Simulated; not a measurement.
# Ti2NCl2 MXene bilayer (AA) in a perpendicular field, part 2 of 3

Wanted: the out-of-plane response of the Ti2NCl2 MXene bilayer (AA). A positive field points along +c.

Plane-wave DFT, PBE-D3(BJ), built-in PAW (set soft_1); PAW set soft_1 (the session's first sound run).

So far. Step 2 (Relaxing the slab): The lattice constant a goes from 3.029 to 3.199 Å.

**3. Atoms held, field 0**

A sawtooth potential applies the field, turning back in the middle of the vacuum. With the dipole correction the typed value is the field outside the slab. The induced dipole is small, so the SCF threshold is tight.

The cell differs from the one that the last finished run ended in (c 60.601 → 31.816 Å).

The input, input.yaml:

```yaml
crystal:
  lattice:
    - [3.1991634229, 0.0, 0.0]
    - [-1.5995817114, 2.7705567951, 0.0]
    - [0.0, 0.0, 31.8157601643]
  atoms:
    - { symbol: Cl, position: [0.3333333333, 0.6666666667, 0.2828786725] }
    - { symbol: Ti, position: [0.6666666667, 0.3333333333, 0.3356756415] }
    - { symbol: "N", position: [0.0, 0.0, 0.3675883354] }
    - { symbol: Ti, position: [0.3333333333, 0.6666666667, 0.3995622616] }
    - { symbol: Cl, position: [0.6666666667, 0.3333333333, 0.4521312791] }
    - { symbol: Cl, position: [0.3333333333, 0.6666666667, 0.5478687209] }
    - { symbol: Ti, position: [0.6666666667, 0.3333333333, 0.6004377384] }
    - { symbol: "N", position: [0.0, 0.0, 0.6324116646] }
    - { symbol: Ti, position: [0.3333333333, 0.6666666667, 0.6643243585] }
    - { symbol: Cl, position: [0.6666666667, 0.3333333333, 0.7171213275] }
kpoints:
  mp_grid: { grid: [18, 18, 1] }
  band_path:
    path: [[0, 0, 0], [0.5, 0, 0], [0.33333333, 0.33333333, 0], [0, 0, 0]]
    npoints: 16
hamiltonian:
  xc: pbe
  dispersion: d3bj
  pseudopotentials: { kind: paw, paw: { folder: soft_1 } }
scf:
  occupations: { method: fermi_dirac, width: 0.02585 }
  convergence: { dr2_threshold: 1.0e-10 }
efield:
  axis: 3
  dipole_correction: true
  ramp_position: 0.97
  ramp_width: 0.06
  amplitude: 0
output:
  dos: { projected: true, e_range: [-6, 5] }
  bader: true
  write_potential: true
  write_density: true
  volumetric_format: npy
  elf: true
```

Started as:

```bash
> dft run input.yaml --threads 4 --pin off --max-ram 6144MiB --backend cpu --events-out ev --progress --plain --runs-dir out
```

Numbers of over 12 decimals in the logs are rounded to 6 here.

What it wrote:

```text
[...]
Crystal: 10 atoms, lattice volume = 281.998 Å³
Basis set: ecut = 420 eV, 5567 PW (Γ)
Bands: 53, of which v1, the nominal top of the filled ones, is band 43 counted from 1 (42 counted from 0)
Symmetry: 6 space group operations
k-points: 37 of 324 (time reversal used)
[...]
SCF iter   1: F=—  HF=-15112.006386 eV  |F-HF|=—  |Δ(HF+E_count)|=         —  Δρ=7.60e-2  dr2=3.39e1  ethr=3.10e-3  p=0.000 e·Å  D=1.66e-13 V/Å  ΔV_dip=-0.00 eV  dr2_dipole=5.01e-8  V_vac-E_F(+/−)=7.19/7.19 eV  ⟨swp⟩=9.4  Hψ=9842  notcnv=0  defer=5
efield: sawtooth ramp at fractional position 0.9700 (set: `efield.ramp_position`, or a place that a band, a saddle search or an elastic batch's reference lends), width 0.0600; the density the first Hamiltonian is built on has a dipole p = 0.000 e·Å; the dipole correction subtracts the counter field D = 1.66e-13 V/Å, which shifts the + side's vacuum level by -0.00 eV against the − side's; the planar-averaged density in the ramp window peaks in size at 2.5e-6 e/Å³
[...]
SCF iter   2: F=—  HF=-15113.360248 eV  |F-HF|=—  |Δ(HF+E_count)|=    1.35e0  Δρ=1.13e-1  dr2=4.65e1  ethr=3.10e-3  p=0.000 e·Å  D=1.54e-4 V/Å  ΔV_dip=-0.00 eV  dr2_dipole=4.36e-5  V_vac-E_F(+/−)=2.01/2.02 eV  ⟨swp⟩=5.6  Hψ=5869  notcnv=0  defer=77
[...]
SCF iter  13: F=-15104.558174 eV  HF=-15104.558174 eV  |F-HF|=1.15e-10  |Δ(HF+E_count)|=  1.29e-10  Δρ=8.72e-8  dr2=2.65e-11  ethr=1.00e-12  p=0.000 e·Å  D=1.50e-8 V/Å  ΔV_dip=-0.00 eV  dr2_dipole=1.86e-14  V_vac-E_F(+/−)=4.28/4.28 eV  ⟨swp⟩=14.8  Hψ=7616  notcnv=0
SCF 1 converged in 13 iterations: F = -15104.558174 eV  dr2 = 2.65e-11
[...]
NSCF: frozen V_eff on 49 k-points
efield: sawtooth ramp at fractional position 0.9700 (kept from the solve that this one continues, or follows in the run), width 0.0600; the density the first Hamiltonian is built on has a dipole p = 0.000 e·Å; the dipole correction subtracts the counter field D = 1.50e-8 V/Å, which shifts the + side's vacuum level by -0.00 eV against the − side's; the planar-averaged density in the ramp window peaks in size at 2.9e-6 e/Å³
WARN: The output density's exchange-correlation potential varies sharply where the density is thin. Do not read a vacuum level from v_tot or v_xc, or from such a field of the output density. On a cell that repeats whose density bears no net charge and no dipole along the vacuum's axis use v_es (v_loc + v_h of the components); under efield.dipole_correction with no amplitude use v_es + v_field, which holds any externa [...]
SCF converged after 13 iterations
Free energy (F): -15104.558174 eV
[...]
Internal energy: -15104.548236 eV  (E = F + TS)
E sigma→0 (E₀):  -15104.553205 eV
Entropy (-TS):   -0.009938 eV (-0.994 meV/atom)
Fermi energy:    3.967360 eV
Dipole field:    D = 0.000000 V/Å  (p = 0.000000 e·Å, saw-weighted, corrected)
Work function:   Φ+ = 4.2775 eV   Φ− = 4.2775 eV
Levels:          The Fermi level and band energies are counted from a zero that moves with the ramp; work functions are not
[...]
--- Band table (eV; the first three rows and the last of 37) ---
  k-point 0: bands = [... 39 lower, 1.0480, 3.2236, 3.2236, 3.2248, 3.2248, 4.3738, 4.3931, 5.1826, ... 6 higher]
  k-point 1: bands = [... 39 lower, 0.9820, 3.1909, 3.1931, 3.2870, 3.2895, 4.3732, 4.3956, 5.0964, ... 6 higher]
  k-point 2: bands = [... 39 lower, 0.8148, 3.0627, 3.0708, 3.4551, 3.4593, 4.3730, 4.4030, 4.9743, ... 6 higher]
  k-point 36: bands = [... 39 lower, -0.5693, 3.9121, 3.9121, 3.9213, 3.9263, 3.9263, 4.0032, 5.7563, ... 6 higher]
--- Bader charges: 10 sites ---
  site symbol  charge [e]  shift [e]
     0     Cl     -0.6581     0.0014
     1     Ti      1.5656     0.0013
     2      N     -1.8126     0.0000
     3     Ti      1.5635     0.0014
     4     Cl     -0.6584     0.0014
     5     Cl     -0.6584     0.0014
     6     Ti      1.5636     0.0014
     7      N     -1.8127     0.0000
     8     Ti      1.5656     0.0013
     9     Cl     -0.6581     0.0014
  estimated error of the sums over rays = 7.4e-4 e
```

It took 59 s on 4 threads of Arm Neoverse V1, shared host; peak memory 1 GiB.

This step gave:

```yaml
energy_at_zero_smearing: -15104.5532 eV
work_function_upper_face: 4.277 eV
dipole_along_the_normal: 2.64e-7 e·Å
```

Running mean over a fixed 2.5 Å (it still follows the layers) of the planar mean; the ramp of the sawtooth is left out. The electron's electrostatic potential energy less the Fermi level by z:

| z (Å) | electron's electrostatic potential energy less the Fermi level (eV) |
| --- | --- |
| 4 | 4.28 |
| 5 | 4.28 |
| 6 | 4.26 |
| 7 | 3.81 |
| 8 | -0.405 |
| 9 | -4.71 |
| 10 | -9.11 |
| 11 | -10.4 |
| 12 | -11.3 |
| 13 | -9.51 |
| 14 | -7.01 |
| 15 | -2.30 |
| 16 | 0.130 |
| 17 | -2.93 |
| 18 | -7.95 |
| 19 | -9.63 |
| 20 | -11.5 |
| 21 | -9.97 |
| 22 | -8.73 |
| 23 | -3.79 |
| 24 | 0.548 |
| 25 | 4.03 |
| 26 | 4.27 |
| 27 | 4.28 |
| 28 | 4.28 |

The density of states has structure finer than the step of the table below, so its rows give means over 0.25 eV, whole bins alone (the curve runs from -6 to 1.25 eV). Peaks (eV: height): -5.530: 15.3, -5.340: 33.5, -4.840: 15.9, -4.570: 35.6, -1.230: 5.48, 1.170: 16.6.

Table of density of states by energy, zero at the Fermi level; means over each step:

energy (eV), density of states (states/eV a cell) and a bar:
```
    -5.75        7.4 ##############
    -5.50       11.9 ######################
    -5.25       14.4 ###########################
    -5.00       10.2 ###################
    -4.75       11.3 #####################
    -4.50       16.0 ##############################
    -4.25        9.9 ###################
    -4.00        7.4 ##############
    -3.75        4.5 ########
    -3.50        2.5 #####
    -3.25        1.2 ##
    -3.00        0.6 #
    -2.75        0.0 
    -2.50        0.0 
    -2.25        0.2 
    -2.00        2.0 ####
    -1.75        2.3 ####
    -1.50        2.8 #####
    -1.25        4.1 ########
    -1.00        2.7 #####
    -0.75        1.7 ###
    -0.50        2.5 #####
    -0.25        4.1 ########
     0.00        3.3 ######
     0.25        2.5 #####
     0.50        5.4 ##########
     0.75        4.4 ########
     1.00        7.4 ##############
```

Projected DOS per atom over height of the atomic layer and energy from the Fermi level. Layers: Cl Ti N Ti Cl Cl Ti N Ti Cl from below.

Ten even steps from '_' (0.00 states/eV) to '@' (2.10 states/eV), each cell a mean:
```
__@@..@@____@@..@@__
__++__==____==__++__
__++__++____++__++__
__--__::____::__--__
__==__==____==__==__
__::__::____::__::__
__::__::____::__::__
__--__--____--__--__
__::__::____::__::__
__::__::____::__::__
____________________
____________________
____________________
..________________..
::______::::______::
++__..__++++__..__++
##..::..%%%%..::..##
%%::@@::%%%%::@@::%%
%%..**::%%%%::**..%%
**::@@--****--@@::**
##--@@--****--@@--##
==..::..++++..::..==
```
Columns: height of the atomic layer (Å) from 9 to 22.8 (not evenly spaced); rows upwards: energy from the Fermi level (eV) from -5.96 to 1.24.

Electronic bands along the path, in eV, zero at the Fermi level:

| point | band 41 | band 42 | band 43 | band 44 | band 45 | band 46 | band 47 | band 48 |
| --- | --- | --- | --- | --- | --- | --- | --- | --- |
| Γ | -0.74 | -0.74 | -0.74 | -0.74 | 0.41 | 0.43 | 1.22 | 1.22 |
| halfway | -1.56 | -1.52 | 0.13 | 0.14 | 0.42 | 0.50 | 1.12 | 1.26 |
| M | -2.20 | -2.17 | 1.06 | 1.06 | 1.22 | 1.24 | 1.73 | 1.74 |
| halfway | -1.40 | -1.38 | 0.60 | 0.61 | 0.78 | 0.81 | 1.61 | 1.63 |
| K | -0.06 | -0.06 | -0.05 | -0.04 | -0.04 | 0.04 | 1.79 | 1.82 |
| halfway | -1.24 | -1.15 | -0.42 | -0.41 | 0.98 | 1.02 | 1.25 | 1.33 |
| Γ | -0.74 | -0.74 | -0.74 | -0.74 | 0.41 | 0.43 | 1.22 | 1.22 |

Valence density in the ca plane at fractional y = 0.333, with atoms of Ti and Cl within 0.2 Å of it. It is the smooth field of the valence electrons, not physical close to the nuclei.

Ten steps, logarithmic in the rise over the least value, from '0' (0 e/Å³) to '9' (10 e/Å³), each cell a mean:
```
00000000000000122223554322223455431001222235
00000000000000011137997322123565642000111268
00000000000000001148998421124554652100011379
00000000000000011236886322123566542000111258
00000000000000122223443322222445421001222234
00000000000001234322223333332222210012333322
00000000000001234332223443432111100012344322
00000000000001233322223333322222210011333322
```
Columns run along c (16.0 Å, from fractional 0.10 to 0.60 of the cell), rows up along a (3.2 Å). Atoms in or near the plane, at fractional coordinates: Ti at (0.34, 0.67), Cl at (0.45, 0.67), Ti at (0.60, 0.67).

Electrostatic potential energy in the ca plane at fractional y = 0.333, with atoms of Ti and Cl within 0.2 Å of it. With pseudopotentials it is smooth inside the atoms' cores, unlike the true potential.

Values in eV, 5 rows by 16 columns, each cell a mean:
```
  8   8   8   8   8   6  -1 -26  -8   2  -4 -21   4   7   4 -15
  8   8   8   8   8   7  -6 -37 -17   4 -14 -37  -1   8   4 -27
  8   8   8   8   8   6  -1 -26  -8   2  -5 -22   4   7   4 -15
  8   8   8   8   8   2   1   0   1  -6   0   4   7   6   0   1
  8   8   8   8   8   2   1   1   1  -6   0   5   7   6   0   2
```
Columns run along c (16.0 Å, from fractional 0.10 to 0.60 of the cell; values clipped at the 3rd and 97th percentile), rows up along a (3.2 Å). Atoms in or near the plane, at fractional coordinates: Ti at (0.34, 0.67), Cl at (0.45, 0.67), Ti at (0.60, 0.67).

ELF in the ca plane at fractional y = 0.333, with atoms of Ti and Cl within 0.2 Å of it. It is the smooth field of the valence electrons, not physical close to the nuclei.

Ten even steps from '0' (0.00) to '9' (0.89), each cell a mean:
```
23211589998300245421442232113899997410000000
12213797799710001115887212226986899631000000
21224884389710000027768312237853799731000000
12213798899610012115786212126987998631000000
23211489998301356521332232113799986410000000
54111135542003688862113542111245431000000000
64122011100004799873135652121011000000000000
54111146653002688852113542111356642100000000
```
Columns run along c (16.0 Å, from fractional 0.36 to 0.87 of the cell), rows up along a (3.2 Å). Atoms in or near the plane, at fractional coordinates: Cl at (0.45, 0.67), Ti at (0.60, 0.67), Cl at (0.72, 0.67).

The work function of the upper face is 4.28 eV.

**4. Single point, field 0.05 V/Å**

Edit input.yaml of step 3 so:

```diff
@@ -33,6 +33,4 @@
   ramp_width: 0.06
-  amplitude: 0
+  amplitude: 0.05
 output:
-  dos: { projected: true, e_range: [-6, 5] }
-  bader: true
   write_potential: true
@@ -40,2 +38 @@
   volumetric_format: npy
-  elf: true
```

What it wrote:

```text
[...]
Crystal: 10 atoms, lattice volume = 281.998 Å³
Basis set: ecut = 420 eV, 5567 PW (Γ)
Bands: 53, of which v1, the nominal top of the filled ones, is band 43 counted from 1 (42 counted from 0)
Symmetry: 6 space group operations
k-points: 37 of 324 (time reversal used)
[...]
k-point 0: bands = [... 39 lower, 1.0489, 3.2235, 3.2235, 3.2249, 3.2249, 4.3737, 4.3931, 5.1824, ... 6 higher]
  k-point 1: bands = [... 39 lower, 0.9828, 3.1907, 3.1931, 3.2869, 3.2895, 4.3731, 4.3956, 5.0962, ... 6 higher]
  k-point 2: bands = [... 39 lower, 0.8155, 3.0626, 3.0708, 3.4550, 3.4593, 4.3729, 4.4030, 4.9742, ... 6 higher]
  k-point 36: bands = [... 39 lower, -0.5693, 3.9116, 3.9125, 3.9212, 3.9258, 3.9268, 4.0032, 5.7562, ... 6 higher]
[key lines of the parts left out:]
SCF converged after 13 iterations
Free energy (F): -15104.559106 eV
Fermi energy:    3.967310 eV
Dipole field:    D = 0.023907 V/Å  (p = 0.037257 e·Å, saw-weighted, corrected)
```

Elapsed: 39 s, on 4 threads; peak memory 0.95 GiB; 2.6 min of CPU time.

The dipole is 0.0373 e·Å.

**5. Atoms held, field -0.05 V/Å**

Edit input.yaml of step 4 so:

```diff
@@ -33,3 +33,3 @@
   ramp_width: 0.06
-  amplitude: 0.05
+  amplitude: -0.05
 output:
```

What it wrote:

```text
[...]
Crystal: 10 atoms, lattice volume = 281.998 Å³
Basis set: ecut = 420 eV, 5567 PW (Γ)
Bands: 53, of which v1, the nominal top of the filled ones, is band 43 counted from 1 (42 counted from 0)
Symmetry: 6 space group operations
k-points: 37 of 324 (time reversal used)
[...]
k-point 0: bands = [... 39 lower, 1.0489, 3.2235, 3.2235, 3.2249, 3.2249, 4.3737, 4.3931, 5.1824, ... 6 higher]
  k-point 1: bands = [... 39 lower, 0.9828, 3.1907, 3.1931, 3.2869, 3.2895, 4.3731, 4.3956, 5.0962, ... 6 higher]
  k-point 2: bands = [... 39 lower, 0.8155, 3.0626, 3.0708, 3.4550, 3.4593, 4.3729, 4.4030, 4.9742, ... 6 higher]
  k-point 36: bands = [... 39 lower, -0.5693, 3.9116, 3.9125, 3.9212, 3.9258, 3.9268, 4.0032, 5.7562, ... 6 higher]
[key lines of the parts left out:]
SCF converged after 13 iterations
Free energy (F): -15104.559106 eV
Fermi energy:    3.967311 eV
Dipole field:    D = -0.023907 V/Å  (p = -0.037257 e·Å, saw-weighted, corrected)
```

The job ended after 40 s (4 threads; peak memory 0.95 GiB; 2.6 min of CPU time).

The dipole is -0.0373 e·Å.

**6. Single point, field 0.1 V/Å**

Edit input.yaml of step 5 so:

```diff
@@ -31,5 +31,5 @@
   dipole_correction: true
-  ramp_position: 0.97
-  ramp_width: 0.06
-  amplitude: -0.05
+  ramp_position: 0.9598
+  ramp_width: 0.0805
+  amplitude: 0.1
 output:
```

What it wrote:

```text
[...]
Crystal: 10 atoms, lattice volume = 281.998 Å³
Basis set: ecut = 420 eV, 5567 PW (Γ)
Bands: 53, of which v1, the nominal top of the filled ones, is band 43 counted from 1 (42 counted from 0)
Symmetry: 6 space group operations
k-points: 37 of 324 (time reversal used)
[...]
k-point 0: bands = [... 39 lower, 1.0512, 3.2230, 3.2230, 3.2249, 3.2249, 4.3733, 4.3930, 5.1817, ... 6 higher]
  k-point 1: bands = [... 39 lower, 0.9850, 3.1903, 3.1931, 3.2865, 3.2894, 4.3727, 4.3955, 5.0955, ... 6 higher]
  k-point 2: bands = [... 39 lower, 0.8175, 3.0622, 3.0707, 3.4546, 3.4592, 4.3725, 4.4029, 4.9738, ... 6 higher]
  k-point 36: bands = [... 39 lower, -0.5693, 3.9108, 3.9125, 3.9209, 3.9252, 3.9272, 4.0030, 5.7559, ... 6 higher]
[key lines of the parts left out:]
SCF converged after 13 iterations
Free energy (F): -15104.561900 eV
Fermi energy:    3.967078 eV
Dipole field:    D = 0.047815 V/Å  (p = 0.074516 e·Å, saw-weighted, corrected)
```

It took 41 s on 4 threads; peak memory 0.95 GiB; 2.7 min of CPU time.

The dipole is 0.0745 e·Å.

**7. Single point, field 0.2 V/Å**

Edit input.yaml of step 6 so:

```diff
@@ -33,3 +33,3 @@
   ramp_width: 0.0805
-  amplitude: 0.1
+  amplitude: 0.2
 output:
```

What it wrote:

```text
[...]
Crystal: 10 atoms, lattice volume = 281.998 Å³
Basis set: ecut = 420 eV, 5567 PW (Γ)
Bands: 53, of which v1, the nominal top of the filled ones, is band 43 counted from 1 (42 counted from 0)
Symmetry: 6 space group operations
k-points: 37 of 324 (time reversal used)
[...]
k-point 0: bands = [... 39 lower, 1.0586, 3.2218, 3.2218, 3.2248, 3.2248, 4.3720, 4.3928, 5.1796, ... 6 higher]
  k-point 1: bands = [... 39 lower, 0.9922, 3.1889, 3.1932, 3.2852, 3.2894, 4.3715, 4.3952, 5.0933, ... 6 higher]
  k-point 2: bands = [... 39 lower, 0.8244, 3.0610, 3.0706, 3.4533, 3.4592, 4.3714, 4.4026, 4.9724, ... 6 higher]
  k-point 36: bands = [... 39 lower, -0.5691, 3.9087, 3.9122, 3.9200, 3.9241, 3.9281, 4.0026, 5.7549, ... 6 higher]
[key lines of the parts left out:]
SCF converged after 13 iterations
Free energy (F): -15104.573078 eV
Fermi energy:    3.966396 eV
Dipole field:    D = 0.095632 V/Å  (p = 0.149035 e·Å, saw-weighted, corrected)
```

Run time: 41 s. Hardware: 4 threads; peak memory 0.95 GiB; 2.7 min of CPU time.

The dipole is 0.149 e·Å.

**8. Single point, field 0.3 V/Å**

Edit input.yaml of step 7 so:

```diff
@@ -31,6 +31,8 @@
   dipole_correction: true
-  ramp_position: 0.9598
-  ramp_width: 0.0805
-  amplitude: 0.2
+  ramp_position: 0.9575
+  ramp_width: 0.085
+  amplitude: 0.3
 output:
+  dos: { projected: true, e_range: [-6, 5] }
+  bader: true
   write_potential: true
@@ -38 +40,2 @@
   volumetric_format: npy
+  elf: true
```

What it wrote:

```text
[...]
Crystal: 10 atoms, lattice volume = 281.998 Å³
Basis set: ecut = 420 eV, 5567 PW (Γ)
Bands: 53, of which v1, the nominal top of the filled ones, is band 43 counted from 1 (42 counted from 0)
Symmetry: 6 space group operations
k-points: 37 of 324 (time reversal used)
[...]
--- Bader charges: 10 sites ---
  site symbol  charge [e]  shift [e]
     0     Cl     -0.6679     0.0014
     1     Ti      1.5610     0.0013
     2      N     -1.8128     0.0000
     3     Ti      1.5634     0.0014
     4     Cl     -0.6585     0.0014
     5     Cl     -0.6584     0.0014
     6     Ti      1.5637     0.0014
     7      N     -1.8125     0.0000
     8     Ti      1.5701     0.0014
     9     Cl     -0.6482     0.0014
  estimated error of the sums over rays = 7.6e-4 e
[key lines of the parts left out:]
SCF converged after 13 iterations
Free energy (F): -15104.591708 eV
Fermi energy:    3.965558 eV
Dipole field:    D = 0.143456 V/Å  (p = 0.223564 e·Å, saw-weighted, corrected)
```

It took 62 s on 4 threads; peak memory 0.99 GiB.

The dipole is 0.224 e·Å.

(Part 2 of 3 ends here.)

[Logs are printed without paths, hosts, clocks, repeated set-up lines and the standing remarks that a program may print on its own settings, such as how far it seeks lower states.]

[Hosts, paths, dates, database ids (printed as entryN), source tags and the programs' standing remarks are cut or masked in the printed files.]

[Maps of the electrostatic potential energy from the program leave out the sawtooth potential of an applied field or a dipole correction, so their vacuum need not be flat; planar profiles and work functions include it.]

[The density of states shown here was stored with 400 of the rows of the run's finer table, so its peaks can read low, often by over a quarter, or be missed, and its means over a window can be off by a tenth or more.]
